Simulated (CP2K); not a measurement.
# Inner-shell spectrum of methyloxirane, part 3 of 3

Aim: the absorption lines of gas-phase methyloxirane (C K edge), atom by atom, and how they depend on functional, basis and the core-level correction.

CP2K 2026.2; core excitations of methyloxirane by linear-response TDDFT with core-valence separation.

So far. Step 4 (GW2X correction, C K edge): Against PBEh(45%) in aug-cc-pVDZ, the leading lines move by +6.49 eV (C1, to 290.29), +6.14 eV (C2, to 291.21) and +6.33 eV (C3, to 290.95). Step 6 (Another basis, C K edge): Against PBEh(45%) in aug-cc-pVDZ, the leading lines move by +0.51 eV (C1, to 284.31), -0.27 eV (C2, to 284.80) and -0.14 eV (C3, to 284.48); the strength of C1's goes from 0.0072 to 0.0147. The next line of C1 over the strength cut lies 0.50 eV higher, against 0.71.

## Step 7: Scalar relativity, C K edge

Level of this step: core excitations by linear-response TDDFT with core-valence separation, all-electron GAPW, PBEh(45%) (CP2K).

Changed: relativity from none to ZORA.

The input, run.inp:

```
&GLOBAL
  PROJECT mol
  RUN_TYPE ENERGY
  PRINT_LEVEL LOW
  PREFERRED_DIAG_LIBRARY SCALAPACK
&END GLOBAL
&FORCE_EVAL
  &DFT
    BASIS_SET_FILE_NAME EMSL_BASIS_SETS
    POTENTIAL_FILE_NAME POTENTIAL
    AUTO_BASIS RI_XAS MEDIUM
    CHARGE 0
    &MGRID
      CUTOFF 300
      REL_CUTOFF 50
      NGRIDS 5
    &END MGRID
    &QS
      METHOD GAPW
    &END QS
    &POISSON
      PERIODIC NONE
      PSOLVER WAVELET
    &END POISSON
    &SCF
      SCF_GUESS ATOMIC
      EPS_SCF 1.0E-07
      MAX_SCF 60
    &END SCF
    &RELATIVISTIC
      METHOD ZORA
      ZORA_TYPE MP
      TRANSFORMATION ATOM
    &END RELATIVISTIC
    &XC
      &XC_FUNCTIONAL
        &HYB_GGA_XC_PBEH
          _BETA 0.45
        &END HYB_GGA_XC_PBEH
      &END XC_FUNCTIONAL
      &HF
        FRACTION 0.45
        &MEMORY
          MAX_MEMORY 4800
        &END MEMORY
      &END HF
    &END XC
    &XAS_TDP
      &DONOR_STATES
        DEFINE_EXCITED BY_INDEX
        ATOM_LIST 1 2 3
        STATE_TYPES 1s 1s 1s
        N_SEARCH 4
        LOCALIZE
      &END DONOR_STATES
      TAMM_DANCOFF T
      N_EXCITED 30
      GRID C 150 200
      &KERNEL
        RI_REGION 3
        &XC_FUNCTIONAL
          &HYB_GGA_XC_PBEH
            _BETA 0.45
          &END HYB_GGA_XC_PBEH
        &END XC_FUNCTIONAL
        &EXACT_EXCHANGE
          FRACTION 0.45
        &END EXACT_EXCHANGE
      &END KERNEL
    &END XAS_TDP
    &LOCALIZE
    &END LOCALIZE
  &END DFT
  &SUBSYS
    &CELL
      ABC 12 12 12
      PERIODIC NONE
    &END CELL
    &TOPOLOGY
      &CENTER_COORDINATES
      &END CENTER_COORDINATES
    &END TOPOLOGY
    &COORD
      C    -1.200883   -0.067522    0.372709
      C     0.051417    0.455129   -0.274275
      C     1.305536   -0.316831   -0.309470
      O     1.149433    0.785814    0.620898
      H    -0.950400   -0.762325    1.185079
      H    -1.792144    0.757497    0.794519
      H    -1.829835   -0.594568   -0.359625
      H    -0.094153    1.198007   -1.067319
      H     1.331852   -1.310260    0.149152
      H     2.029176   -0.144941   -1.111669
    &END COORD
    &KIND C
      BASIS_SET aug-cc-pVDZ
      POTENTIAL ALL
    &END KIND
    &KIND O
      BASIS_SET aug-cc-pVDZ
      POTENTIAL ALL
    &END KIND
    &KIND H
      BASIS_SET aug-cc-pVDZ
      POTENTIAL ALL
    &END KIND
  &END SUBSYS
&END FORCE_EVAL
```

The run is started by

```console
> OMP_NUM_THREADS=2 cp2k.psmp -i run.inp -o run.out
```

Numbers of over 12 decimals in the logs are rounded to 6 here.

What it wrote:

```text
 [... SCF ...]
 Total energy:                                              -193.060235
 [...]
  # Start of calculations for donor state of type 1s for atom   2 of kind C
    The following localized MO(s) have been associated with the donor state(s)
    based on the overlap with the components of a minimal STO basis:
                                             Spin   MO index     overlap(sum)
                                                1          2          0.98037
[...]
Mulliken population analysis retricted to the associated MO(s) yields:
                                                  Spin  MO index     charge
                                                     1         4      0.983
    Calculations done:
    First singlet XAS excitation energy (eV):                284.101353
  !===========================================================================!
  !     End of TDDFPT driven X-rays absorption spectroscopy calculations      !
  !===========================================================================!
 ENERGY| Total FORCE_EVAL ( QS ) energy [hartree]           -193.060235
```

The job ended after 47 s (2 threads of Arm Neoverse V2, shared host; peak memory 1.4 GiB).

Against PBEh(45%) in aug-cc-pVDZ, the leading lines move by +0.30 eV (C1, to 284.10), +0.29 eV (C2, to 285.36) and +0.31 eV (C3, to 284.93).

## Step 8: Another input, C K edge

In this try the input is made faulty on purpose, to show what that does.

The input, run.inp:

```
&GLOBAL
  PROJECT mol
  RUN_TYPE ENERGY
  PRINT_LEVEL LOW
  PREFERRED_DIAG_LIBRARY SCALAPACK
&END GLOBAL
&FORCE_EVAL
  &DFT
    BASIS_SET_FILE_NAME EMSL_BASIS_SETS
    POTENTIAL_FILE_NAME POTENTIAL
    AUTO_BASIS RI_XAS MEDIUM
    CHARGE 0
    &MGRID
      CUTOFF 300
      REL_CUTOFF 50
      NGRIDS 5
    &END MGRID
    &QS
      METHOD GAPW
    &END QS
    &POISSON
      PERIODIC NONE
      PSOLVER WAVELET
    &END POISSON
    &SCF
      SCF_GUESS ATOMIC
      EPS_SCF 1.0E-07
      MAX_SCF 60
    &END SCF
    &XC
      &XC_FUNCTIONAL
        &HYB_GGA_XC_PBEH
          _BETA 0.45
        &END HYB_GGA_XC_PBEH
      &END XC_FUNCTIONAL
      &HF
        FRACTION 0.45
        &MEMORY
          MAX_MEMORY 4800
        &END MEMORY
      &END HF
    &END XC
    &XAS_TDP
      &DONOR_STATES
        DEFINE_EXCITED BY_INDEX
        ATOM_LIST 1 2 3
        STATE_TYPES 1s 1s 1s
        N_SEARCH 4
        LOCALIZE
      &END DONOR_STATES
      TAMM_DANCOFF T
      N_EXCITED 30
      GRID C 150 200
      &KERNEL
        RI_REGION 3
        &XC_FUNCTIONAL
          &HYB_GGA_XC_PBEH
            _BETA 0.45
          &END HYB_GGA_XC_PBEH
        &END XC_FUNCTIONAL
        &EXACT_EXCHANGE
          FRACTION 0.45
        &END EXACT_EXCHANGE
      &END KERNEL
    &END XAS_TDP
    &LOCALIZE
    &END LOCALIZE
  &END DFT
  &SUBSYS
    &CELL
      ABC 12 12 12
      PERIODIC NONE
    &END CELL
    &TOPOLOGY
      &CENTER_COORDINATES
      &END CENTER_COORDINATES
    &END TOPOLOGY
    &COORD
      C    -1.200883   -0.067522    0.372709
      C     0.051417    0.455129   -0.274275
      C     1.305536   -0.316831   -0.309470
      O     1.149433    0.785814    0.620898
      H    -0.950400   -0.762325    1.185079
      H    -1.792144    0.757497    0.794519
      H    -1.829835   -0.594568   -0.359625
      H    -0.094153    1.198007   -1.067319
      H     1.331852   -1.310260    0.149152
      H     2.029176   -0.144941   -1.111669
    &END COORD
    &KIND C
      BASIS_SET 3-21G*
      POTENTIAL ALL
    &END KIND
    &KIND O
      BASIS_SET 3-21G*
      POTENTIAL ALL
    &END KIND
    &KIND H
      BASIS_SET 3-21G*
      POTENTIAL ALL
    &END KIND
  &END SUBSYS
&END FORCE_EVAL
```

What it wrote:

```text
 [... SCF ...]
 Total energy:                                              -191.827920
 [...]
  # Start of calculations for donor state of type 1s for atom   2 of kind C
    The following localized MO(s) have been associated with the donor state(s)
    based on the overlap with the components of a minimal STO basis:
                                             Spin   MO index     overlap(sum)
                                                1          2          0.99166
[...]
Mulliken population analysis retricted to the associated MO(s) yields:
                                                  Spin  MO index     charge
                                                     1         4      0.992
    Calculations done:
    First singlet XAS excitation energy (eV):                284.222875
  !===========================================================================!
  !     End of TDDFPT driven X-rays absorption spectroscopy calculations      !
  !===========================================================================!
 ENERGY| Total FORCE_EVAL ( QS ) energy [hartree]           -191.827920
```

The job ended after 21 s (2 threads; peak memory 1 GiB).

The input has a fault: the basis is far too small. Against PBEh(45%) in aug-cc-pVDZ, the leading lines move by +0.42 eV (C1, to 284.22), -1.14 eV (C2, to 283.93) and -1.03 eV (C3, to 283.59); the strength of C1's goes from 0.0072 to 0.0321, so the two may not be the same state. The next line of C1 over the strength cut lies 0.15 eV higher, against 0.71.

```csv
atom,energy (eV),states,"strength, one atom"
C1 (bonded to C and 3 H),284.22,1,0.0321
,284.37,1,0.0353
,284.48,1,0.0267
,285.83,1,0.0135
"C2 (bonded to 2 C, O and H)",283.93,1,0.0565
,285.76,1,0.0390
,286.31,1,0.0184
,287.69,1,0.0135
"C3 (bonded to C, O and 2 H)",283.59,1,0.0523
,285.59,1,0.0350
,285.96,1,0.0477
,288.44,1,0.0017
```

## Step 9: The C K edge level by level

```csv
level,exact exchange (%),C1 (eV),C2 (eV),C3 (eV)
PBEh(45%),45,283.80,285.07,284.62
PBEh(60%),60,289.11*,288.97,288.63
PBEh(45%) + GW2X,45,290.29,291.21,290.95
```

Leading lines; a star marks one with a weaker line over the strength cut below it.

## Step 10: Results

```
C 1s ionisation energy, PBEh(45%) + GW2X  : C1 292.35, C2 293.63 and C3 293.58 eV
C K edge, leading lines, PBEh(45%) + GW2X : C1 290.29 eV, C2 291.21 eV and C3 290.95 eV
```

What this shows: ZORA raises the C K line by 0.30 eV in this basis. At PBEh(45%) + GW2X the leading lines run from C1 (bonded to C and 3 H) to C2 (bonded to 2 C, O and H) over 0.92 eV. Lines are vertical, at one geometry, with no vibrational structure. GW2X ionisation energies and lines can be off by 1 to 2 eV either way, and a good line position may hide errors that cancel. These values hold no scalar relativity, about 0.1 eV for C 1s. Rydberg lines, and the discretised continuum above threshold, depend on the basis and the box.

[Banner, clock and machine lines of the logs are left out without a mark of their own.]

[Logs are printed without paths, hosts, clocks, repeated set-up lines and the standing remarks that a program may print on its own settings, such as how far it seeks lower states.]

[Hosts, paths, dates, database ids (printed as entryN), source tags and the programs' standing remarks are cut or masked in the printed files.]
